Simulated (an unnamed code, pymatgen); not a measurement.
# An unknown phase: cell and symmetry from its lines

A single-phase powder gives the lines below with Cu Kα (mean) X-rays, λ = 1.54184 Å. It contains Cr and Li. Its calculated density is 1.69 g/cm³.

Simulated with pymatgen: kinematic powder X-ray diffraction, neutral independent atoms without anomalous dispersion, Lorentz-polarisation factor of an unpolarised beam without monochromator; isotropic B of 0.79 Å² (Cr) and 0.92 Å² (Li). Listed are lines of intensity 1 or more between 10° and 80°.

```tsv
2θ (°)	I
21.398	100.0
30.442	78.7
37.513	56.5
43.591	26.3
49.054	34.2
54.096	24.0
63.348	14.2
67.689	13.1
71.898	8.4
76.009	14.6
```

Find the lattice, the cell and the symmetry.

Take 1/d² = (2 sin θ/λ)² for each line. The values are whole multiples N of one number, 0.057990 Å⁻², so the metric is cubic with N = h² + k² + l².

```
2θ (°)  1/d² (Å⁻²)   N       hkl  a = d√N (Å)
21.398     0.05799   1       100       4.1526
30.442     0.11598   2       110       4.1526
37.513     0.17397   3       111       4.1527
43.591     0.23196   4       200       4.1526
49.054     0.28996   5       210       4.1526
54.096     0.34794   6       211       4.1526
63.348     0.46392   8       220       4.1526
67.689     0.52191   9  221, 300       4.1526
71.898     0.57990  10       310       4.1526
76.009     0.63790  11       311       4.1526
```

Cell: a = 4.1526 Å; volume 71.6 Å³.

In the true structure no condition holds for general hkl: the lattice is primitive. The space group sets no further condition on zones or rows. Absences alone leave P23, Pm-3, P432, P-43m and Pm-3m; intensities must choose among them.

The cell's mass is ρV/1.6605 = 73 u, which 1 × Li3Cr (72.82 u each) matches.

The structure behind the pattern is Li3Cr in Pm-3m (no. 221):

```csv
site,atom,x,y,z
1a,Cr,0,0,0
3c,Li,1/2,1/2,0
```

A made-up structure: cell and coordinates come from a PBEsol relaxation of a made-up starting structure.

Measured cost of the runs behind these results (Li3Cr), all on 4 threads of Intel Xeon Platinum 8259CL at 2.50GHz (Skylake/Cascade Lake), shared host:

| program | run | level | atoms | k-mesh | cutoff | wall time |
| --- | --- | --- | --- | --- | --- | --- |
| pymatgen | X-ray powder pattern | – | – | – | – | 1.7 s |
| unnamed code | cell relaxation | PBEsol, spin-polarised | 4 | 7×7×7 | 420 eV | 12 s |

[Logs are printed without paths, hosts, clocks, repeated set-up lines and the standing remarks that a program may print on its own settings, such as how far it seeks lower states.]

[A formula made up here can match a known compound.]
